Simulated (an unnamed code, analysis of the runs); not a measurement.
## (CH2)4 chain with direct metal-carbon ends, between Au (111) faces with adatoms

Where do the molecule's levels lie against the Fermi level, and what passes?

Calculated with the unnamed code; DFT PBE, plane waves, PAW; relaxation of a junction, electrodes held but for their tips, in the first sound run; inputs show where later runs differ.

This is a report of a sequence of runs, with most program output left out.

## (1) Set-up

The cell holds 86 atoms: 74 Au, 4 C and 8 H. Its edges and angles: a = 8.825 Å, b = 8.825 Å, c = 28.549 Å, α = 90.0°, β = 90.0°, γ = 60.0°. Electrodes: Au (111) 3x3 face with an adatom; the apex atoms were set 7.269 Å apart; the free molecule is CCCC. Regions: lower lead, 37 atoms (37 Au); bridge, 12 atoms (4 C and 8 H); upper lead, 37 atoms (37 Au). The structure is stacked along c, and the current runs across the ab planes.

## (2) Relaxing the junction

The bridge and the electrodes' tips relax, while 72 atoms stay at the lead's spacing, so that the ends still repeat as a lead.

File input.yaml:

```yaml
crystal:
  lattice:
    - [8.8246926292, 0.0, 0.0]
    - [4.4123463146, 7.6424079975, 0.0]
    - [0.0, 0.0, 28.5485868349]
  atoms:
    - { symbol: Au, position: [0.722222222, 0.722222222, 0.0] }
    - { symbol: Au, position: [0.722222222, 0.055555556, 0.0] }
    - { symbol: Au, position: [0.722222222, 0.388888889, 0.0] }
    - { symbol: Au, position: [0.055555556, 0.722222222, 0.0] }
    - { symbol: Au, position: [0.055555556, 0.055555556, 0.0] }
    - { symbol: Au, position: [0.055555556, 0.388888889, 0.0] }
    - { symbol: Au, position: [0.388888889, 0.722222222, 0.0] }
    - { symbol: Au, position: [0.388888889, 0.055555556, 0.0] }
[... 74 atom lines left out ...]
    - { symbol: Au, position: [0.944444444, 0.277777778, 0.915870543] }
    - { symbol: Au, position: [0.277777778, 0.611111111, 0.915870543] }
    - { symbol: Au, position: [0.277777778, 0.944444444, 0.915870543] }
    - { symbol: Au, position: [0.277777778, 0.277777778, 0.915870543] }
kpoints:
  mp_grid: { grid: [2, 2, 1] }
scf:
  occupations: { method: fermi_dirac, width: 0.1 }
hamiltonian:
  xc: pbe
relax:
  constraints:
    - { sites: [0, 1, 2, 3, 4, 5, 6, 7, 8, 9, 10, 11, 12, 13, 14, 15, 16, 17, 18, 19, 20, 21, 22, 23, 24, 25, 26, 27, 28, 29, 30, 31, 32, 33, 34, 35, 50, 51, 52, 53, 54, 55, 56, 57, 58, 59, 60, 61, 62, 63, 64, 65, 66, 67, 68, 69, 70, 71, 72, 73, 74, 75, 76, 77, 78, 79, 80, 81, 82, 83, 84, 85] }
  f_tol: 0.05
  max_steps: 35
```

Run with:

```console
$ dft run input.yaml --threads 16 --pin off --max-ram 61440MiB --backend cuda --events-out ev --progress --plain --runs-dir out
```

It took 7.9 s on 1 × NVIDIA GB200 with 16 threads of Arm Neoverse V2, shared host; peak memory 1.8 GiB.

Step by step:

| step | energy less that of the first step (eV) | largest force component (eV/Å) |
| --- | --- | --- |
| 1 | 0.0000 | 0.6760 |
| 2 | -0.0516 | 0.4919 |
| 3 | -0.0600 | 0.3079 |
| 4 | -0.0616 | 0.0930 |
| 5 | -0.0627 | 0.0063 |

The atoms that moved most (Å):

| atom | dx | dy | dz | length |
| --- | --- | --- | --- | --- |
| Au37 | -0.034 | -0.014 | -0.044 | 0.058 |
| Au50 | 0.034 | 0.014 | 0.044 | 0.058 |
| H44 | 0.031 | 0.002 | 0.030 | 0.043 |
| H47 | -0.031 | -0.002 | -0.030 | 0.043 |
| H49 | -0.014 | 0.024 | 0.026 | 0.038 |
| H42 | 0.014 | -0.024 | -0.026 | 0.038 |
| H43 | 0.002 | -0.008 | -0.035 | 0.036 |
| H48 | -0.002 | 0.008 | 0.035 | 0.036 |

Numbers from this step:

```
energy at zero smearing : -974172.4954 eV
```

The largest force component on a free atom ends at 0.006 eV/Å, under the limit of 0.05. The apex atoms end 7.36 Å apart, and their nearest bridge atoms lie at 2.08 Å (Au–C) and 2.08 Å (Au–C).

## (3) Transmission between the leads

This step: DFT PBE, plane waves, PAW; transmission of a junction between electrodes (unnamed code).

The cell is now read as a scatterer between two semi-infinite leads, named by two sites one period apart. The scattering states in its self-consistent potential are matched to the leads' states at each energy. A mesh across the current samples the surface zone of the faces.

File input.yaml:

```yaml
crystal:
  lattice:
    - [8.8246926292, 0.0, 0.0]
    - [4.4123463146, 7.6424079975, 0.0]
    - [0.0, 0.0, 28.5485868349]
  atoms:
    - { symbol: Au, position: [0.722222222, 0.722222222, -2.2e-09] }
    - { symbol: Au, position: [0.722222222, 0.055555556, -2.2e-09] }
    - { symbol: Au, position: [0.722222222, 0.388888889, -2.2e-09] }
    - { symbol: Au, position: [0.055555556, 0.722222222, -2.2e-09] }
    - { symbol: Au, position: [0.055555556, 0.055555556, -2.2e-09] }
    - { symbol: Au, position: [0.055555556, 0.388888889, -2.2e-09] }
    - { symbol: Au, position: [0.388888889, 0.722222222, -2.2e-09] }
    - { symbol: Au, position: [0.388888889, 0.055555556, -2.2e-09] }
[... 74 atom lines left out ...]
    - { symbol: Au, position: [0.944444444, 0.277777778, 0.9158705408] }
    - { symbol: Au, position: [0.277777778, 0.611111111, 0.9158705408] }
    - { symbol: Au, position: [0.277777778, 0.944444444, 0.9158705408] }
    - { symbol: Au, position: [0.277777778, 0.277777778, 0.9158705408] }
kpoints:
  mp_grid: { grid: [4, 4, 1] }
scf:
  occupations: { method: fermi_dirac, width: 0.1 }
hamiltonian:
  xc: pbe
output:
  transmission:
    leads: [[77, 0]]
    e_range: [-1.54, 1.54]
    de: 0.035
    kmesh: [6, 6]
  dos: { projected: true, e_range: [-5, 4] }
  write_potential: true
  write_density: true
  volumetric_format: npy
  elf: true
```

Wall time 7.4 min (1 × NVIDIA GB200 with 16 threads); peak memory 38 GiB; 76 min of CPU time.

This step gave:

```yaml
energy_at_zero_smearing: -974174.8608 eV
transmission_at_the_energy_nearest_the_fermi_level_one_spin: 0.2097
step_of_the_lead_s_hamiltonian: 21.1 meV
conductance_of_the_junction: 0.2138 G₀
conductance_of_the_bulk_lead_a_3x3_cell_mean_over_the_mesh: 7.242 G₀
channels_of_the_bulk_lead_one_spin_mean_over_the_mesh: 7.25
```

Transmission, one spin against energy, zero at the Fermi level:

| energy (eV) | transmission, one spin |
| --- | --- |
| -1.54 | 0.221 |
| -1.44 | 0.336 |
| -1.33 | 0.454 |
| -1.23 | 0.555 |
| -1.12 | 0.619 |
| -1.01 | 0.641 |
| -0.91 | 0.635 |
| -0.81 | 0.609 |
| -0.70 | 0.563 |
| -0.59 | 0.5 |
| -0.49 | 0.434 |
| -0.39 | 0.370 |
| -0.28 | 0.316 |
| -0.17 | 0.260 |
| -0.07 | 0.234 |
| 0.00 | 0.210 |
| 0.07 | 0.194 |
| 0.17 | 0.298 |
| 0.28 | 0.237 |
| 0.32 | 0.294 |
| 0.39 | 0.203 |
| 0.49 | 0.124 |
| 0.59 | 0.213 |
| 0.67 | 0.220 |
| 0.70 | 0.121 |
| 0.81 | 0.211 |
| 0.91 | 0.0675 |
| 1.01 | 0.0555 |
| 1.12 | 0.0514 |
| 1.23 | 0.0515 |
| 1.33 | 0.161 |
| 1.44 | 0.0231 |
| 1.54 | 0.0212 |

Table of open channels of the lead, one spin by energy, zero at the Fermi level:

| energy (eV) | open channels of the lead, one spin |
| --- | --- |
| -1.505 | 4.69 |
| -1.400 | 5.19 |
| -1.295 | 5.19 |
| -1.190 | 5.53 |
| -1.085 | 5.86 |
| -1.015 | 6.03 |
| -0.910 | 6.03 |
| -0.805 | 6.03 |
| -0.700 | 6.03 |
| -0.595 | 6.08 |
| -0.490 | 6.42 |
| -0.385 | 6.42 |
| -0.315 | 7.08 |
| -0.210 | 7.25 |
| -0.105 | 7.25 |
| 0.000 | 7.25 |
| 0.105 | 7.25 |
| 0.210 | 7.25 |
| 0.315 | 7.25 |
| 0.385 | 7.25 |
| 0.490 | 7.25 |
| 0.595 | 7.75 |
| 0.700 | 7.92 |
| 0.805 | 7.92 |
| 0.910 | 7.92 |
| 1.015 | 7.92 |
| 1.085 | 7.92 |
| 1.190 | 7.83 |
| 1.295 | 7.83 |
| 1.400 | 7.5 |
| 1.505 | 7.83 |

Transmission over wavevector across the current, first component and second component. At 0.0000 eV from the Fermi level, one spin.

Values, 6 rows by 6 columns:
```
0.243 0.231 0.255 0.251 0.238 0.264
0.242 0.245 0.214 0.024 0.025 0.221
0.255 0.228 0.024 0.297 0.024 0.228
0.242 0.221 0.025 0.024 0.214 0.245
0.243 0.264 0.238 0.251 0.255 0.231
0.257 0.259 0.266 0.279 0.266 0.259
```
Columns: wavevector across the current, first component (fraction of b1) from -0.5 to 0.333; rows upwards: second component (fraction of b2) from -0.5 to 0.333.

The planar mean of the electrostatic potential energy, less the Fermi level oscillates, so the rows of the table below give means over windows of 2.38 Å about each position, cut where the curve ends. Its maxima inside the range that stand out by 2 % of the span (Å: eV): 1.3: 0.536, 3.6: 0.914, 5.9: 0.884, 10.6: 4.41, 11.9: 3.24, 12.9: 4.00, 14.3: 3.26, 15.6: 4.41, 20.1: 0.893, 22.5: 0.769, 24.8: 0.660, 27.4: 0.917. Its minima: 2.4: -16.2, 4.9: -16.0, 7.3: -15.9, 11.4: 2.62, 12.3: 2.56, 13.8: 2.54, 14.7: 2.6, 18.9: -16.0, 21.4: -16.1, 23.8: -16.2, 26.2: -16.2.

The planar mean of the electrostatic potential energy, less the Fermi level by z; means over each step:

z (Å), planar mean of the electrostatic potential energy, less the Fermi level (eV) and a bar from the least value:
```
     1.19       -7.8 
     3.57       -7.8 
     5.95       -7.7 
     8.33       -2.8 #############
    10.71        3.5 ##############################
    13.09        3.2 #############################
    15.47        3.5 ##############################
    17.85       -3.0 #############
    20.23       -7.7 
    22.61       -7.7 
    24.99       -7.8 
    27.37       -7.2 ##
```

By hand: the program gives 2.4559 × 10^13 S/m² over the cell's cross-section of 67.44 Å² = 6.744 × 10^-19 m², so one cell conducts 1.656 × 10^-5 S. Divided by G0 = 2e²/h = 7.748 × 10^-5 S this is 0.214 G0, a resistance of 60.4 kΩ.

The conductance is 0.214 G₀. The value hangs on where a semilocal functional puts the molecule's levels, which is known only roughly. The lead's Hamiltonian steps by 21.1 meV, which the program lets pass, though it counts in the error estimate. The largest term of the program's error estimate is 46 %, from the k-mesh.

## (4) Landauer integrals

This step: Landauer integrals over the computed T(E), interpolated linearly between its energies (analysis of the runs above).

Conductance and thermopower are moments of T(E) over the thermal window; sliding the window along E stands for a gate that leaves T(E) rigid.

Numbers from this step:

```yaml
conductance_at_300_k_interpolated_from_t_e: 0.2133 G₀
thermopower_at_300_k: 8.230 μV/K
lorenz_number_over_l0: 1.031
```

T(E) held rigid; rough near sharp steps of T(E). Conductance at 300 K against shift of the leads' level:

shift of the leads' level (eV), conductance at 300 K (G₀) and a bar:
```
   -1.200      0.570 ##########################
   -1.150      0.601 ############################
   -1.050      0.634 ##############################
   -1.000      0.639 ##############################
   -0.950      0.637 ##############################
   -0.900      0.631 ##############################
   -0.800      0.605 ############################
   -0.750      0.586 ###########################
   -0.700      0.561 ##########################
   -0.600      0.503 #######################
   -0.550      0.472 #####################
   -0.500      0.441 ####################
   -0.400      0.380 #################
   -0.350      0.352 ###############
   -0.300      0.326 ##############
   -0.250      0.299 #############
   -0.150      0.253 ##########
   -0.100      0.238 ##########
   -0.050      0.227 #########
    0.050      0.204 ########
    0.100      0.211 ########
    0.150      0.236 #########
    0.250      0.236 #########
    0.300      0.252 ##########
    0.350      0.241 ##########
    0.400      0.192 #######
    0.500      0.140 #####
    0.550      0.161 ######
    0.600      0.187 #######
    0.700      0.159 #####
    0.750      0.161 ######
    0.800      0.176 ######
    0.900      0.090 ##
    0.950      0.066 #
    1.000      0.058 
    1.050      0.054 
    1.150      0.051 
    1.200      0.053
```

T(E) held rigid; rough near sharp steps of T(E). Table of thermopower at 300 K by shift of the leads' level:

| shift of the leads' level (eV) | thermopower at 300 K (μV/K) |
| --- | --- |
| -1.200 | -9.06 |
| -1.150 | -6.40 |
| -1.050 | -1.92 |
| -1.000 | -0.290 |
| -0.950 | 0.898 |
| -0.900 | 1.95 |
| -0.800 | 4.21 |
| -0.750 | 5.52 |
| -0.700 | 6.91 |
| -0.600 | 8.88 |
| -0.550 | 9.60 |
| -0.500 | 10.2 |
| -0.400 | 11.2 |
| -0.350 | 11.3 |
| -0.300 | 11.8 |
| -0.250 | 12.8 |
| -0.150 | 10.3 |
| -0.100 | 7.70 |
| -0.050 | 7.98 |
| 0.050 | 1.37 |
| 0.100 | -11.3 |
| 0.150 | -11.2 |
| 0.250 | -3.85 |
| 0.300 | -3.36 |
| 0.350 | 19.3 |
| 0.400 | 34.8 |
| 0.500 | -4.29 |
| 0.550 | -23.1 |
| 0.600 | -9.50 |
| 0.700 | 15.1 |
| 0.750 | -12 |
| 0.800 | 8.14 |
| 0.900 | 59.1 |
| 0.950 | 33.9 |
| 1.000 | 15.3 |
| 1.050 | 7.86 |
| 1.150 | -0.867 |
| 1.200 | -13.7 |

The two levels move by half the bias each and T(E) is held rigid. Table of current from the zero-bias T(E) by bias:

| bias (V) | current from the zero-bias T(E) (μA) |
| --- | --- |
| 0.000 | 0 |
| 0.100 | 1.66 |
| 0.200 | 3.36 |
| 0.300 | 5.17 |
| 0.400 | 7.12 |
| 0.500 | 9.15 |
| 0.600 | 11.3 |
| 0.700 | 13.6 |
| 0.800 | 15.8 |
| 0.900 | 18.0 |
| 1.000 | 20.2 |
| 1.100 | 22.6 |
| 1.200 | 25.1 |
| 1.300 | 27.9 |
| 1.400 | 30.7 |
| 1.500 | 33.5 |
| 1.600 | 36.5 |
| 1.700 | 39.5 |
| 1.800 | 42.3 |
| 1.900 | 45.1 |
| 2.000 | 47.8 |

By hand, Mott's formula: S = −(π²k²T/3e) d ln T/dE, and π²k²T/3e = 7.33 μV/K × eV at 300 K. The computed T is 0.234 at -0.070 eV and 0.194 at +0.070 eV, so d ln T/dE ≈ -1.33 per eV and S ≈ 9.78 μV/K, against 8.23 from the integrals.

The thermopower is 8.23 μV/K. The Lorenz ratio is 1.03, where the Wiedemann-Franz law gives 1. These values rest on a semilocal level alignment and on the mesh across the current. Moving the level by up to 0.1 eV either way gives -11 to 8.2 μV/K.

## (5) The free molecule

This step: DFT PBE, plane waves, PAW; relaxed free molecule in a box (unnamed code).

System of this step: free molecule CCCC. The cell holds 14 atoms: 10 H and 4 C. Its edges and angles: a = 14.240 Å, b = 11.710 Å, c = 11.430 Å, α = 90.0°, β = 90.0°, γ = 90.0°. Vacuum lies along a, b and c.

The free, neutral molecule, closed with hydrogen where the bridge has an open valence and else unchanged, gives a gap to hold against the spacing of the resonances in T(E).

File input.yaml:

```yaml
crystal:
  lattice:
    - [14.24, 0.0, 0.0]
    - [0.0, 11.71, 0.0]
    - [0.0, 0.0, 11.43]
  atoms:
    - { symbol: H, position: [0.316011236, 0.5798265907, 0.487808598] }
    - { symbol: C, position: [0.3652015725, 0.5082871027, 0.4813349641] }
    - { symbol: C, position: [0.464928657, 0.5489844411, 0.5040833216] }
    - { symbol: C, position: [0.5353077793, 0.4509039197, 0.4956467526] }
    - { symbol: C, position: [0.6350348405, 0.4916012932, 0.5183952882] }
    - { symbol: H, position: [0.68422523, 0.4200618417, 0.5119217148] }
    - { symbol: H, position: [0.3587659986, 0.4713950326, 0.3937007874] }
    - { symbol: H, position: [0.3441910109, 0.4435102743, 0.5452352466] }
    - { symbol: H, position: [0.4829257957, 0.6156013489, 0.4405365112] }
    - { symbol: H, position: [0.4684328781, 0.5878739255, 0.5912175385] }
    - { symbol: H, position: [0.5318036155, 0.4120145472, 0.4085124674] }
    - { symbol: H, position: [0.517310598, 0.3842869342, 0.5591934636] }
    - { symbol: H, position: [0.6560454539, 0.5563781185, 0.4544950605] }
    - { symbol: H, position: [0.6414702837, 0.5284935083, 0.606029415] }
kpoints:
  mp_grid: { grid: [1, 1, 1] }
scf:
  occupations: { method: fixed }
hamiltonian:
  xc: pbe
relax:
  f_tol: 0.03
  max_steps: 40
output:
  eigenvalues: true
  write_potential: true
  write_density: true
  volumetric_format: npy
```

Run time: 3 s. Hardware: 1 × NVIDIA GB200 with 16 threads; peak memory 1.3 GiB.

Step by step:

| step | energy less that of the first step (eV) | largest force component (eV/Å) |
| --- | --- | --- |
| 1 | 0.0000 | 0.4799 |
| 2 | -0.0220 | 0.0889 |
| 3 | -0.0244 | 0.0190 |

Forces are held to the 2 operations that the run works with; a distortion that breaks them can't arise in this run.

The atoms that moved most (Å):

| atom | dx | dy | dz | length |
| --- | --- | --- | --- | --- |
| H1 | -0.038 | 0.001 | -0.004 | 0.038 |
| H6 | 0.038 | -0.001 | 0.004 | 0.038 |
| H8 | -0.035 | 0.000 | -0.005 | 0.036 |
| H13 | 0.035 | 0.000 | 0.005 | 0.036 |
| H14 | 0.035 | 0.001 | 0.004 | 0.036 |
| H7 | -0.035 | -0.001 | -0.004 | 0.036 |
| C2 | -0.027 | 0.006 | -0.002 | 0.027 |
| C5 | 0.027 | -0.006 | 0.002 | 0.027 |

Final coordinates:

```cif
data_structure
_symmetry_space_group_name_H-M 'P 1'
_symmetry_Int_Tables_number 1
_cell_length_a 14.2400
_cell_length_b 11.7100
_cell_length_c 11.4300
_cell_angle_alpha 90.000
_cell_angle_beta 90.000
_cell_angle_gamma 90.000
_cell_volume 1905.96
loop_
_atom_site_label
_atom_site_type_symbol
_atom_site_fract_x
_atom_site_fract_y
_atom_site_fract_z
_atom_site_occupancy
H1 H 0.31333 0.57994 0.48743 1
C2 C 0.36334 0.50879 0.48116 1
C3 C 0.46403 0.54820 0.50380 1
C4 C 0.53620 0.45169 0.49593 1
C5 C 0.63690 0.49109 0.51858 1
H6 H 0.68690 0.41995 0.51230 1
H7 H 0.35629 0.47134 0.39339 1
H8 H 0.34172 0.44348 0.54479 1
H9 H 0.48298 0.61556 0.44072 1
H10 H 0.46852 0.58790 0.59105 1
H11 H 0.53171 0.41199 0.40868 1
H12 H 0.51725 0.38433 0.55901 1
H13 H 0.65851 0.55641 0.45494 1
H14 H 0.64395 0.52854 0.60634 1
```

Numbers from this step:

* HOMO LUMO gap: 6.933 eV

The free molecule's gap is 6.93 eV. In the junction the levels shift and broaden, so this is a guide to their spacing and no more.

## (6) What came out

```json
{
 "HOMO-LUMO gap of the free, neutral molecule": "6.93 eV",
 "conductance, PBE": "0.214 G₀",
 "thermopower, PBE": "8.23 μV/K"
}
```

The junction conducts 0.214 G₀ at 300 K. Semilocal functionals put a molecule's frontier levels too near the Fermi level, so conductances off resonance usually come out too high. The mesh of 6 × 6 points across the current is coarse: where the lead's channel count steps, T(E) can show bumps that belong to the mesh. Transport is coherent and elastic here: the atoms are frozen, so scattering by vibrations plays no part. Spin-orbit coupling is left out, which matters for the bands of heavy atoms. One term of the program's error estimate for a conductance, of a junction or of the perfect wire, reaches 46 % in this session.

[Logs are printed without paths, hosts, clocks, repeated set-up lines and the standing remarks that a program may print on its own settings, such as how far it seeks lower states.]

[Hosts, paths, dates, database ids (printed as entryN), source tags and the programs' standing remarks are cut or masked in the printed files.]
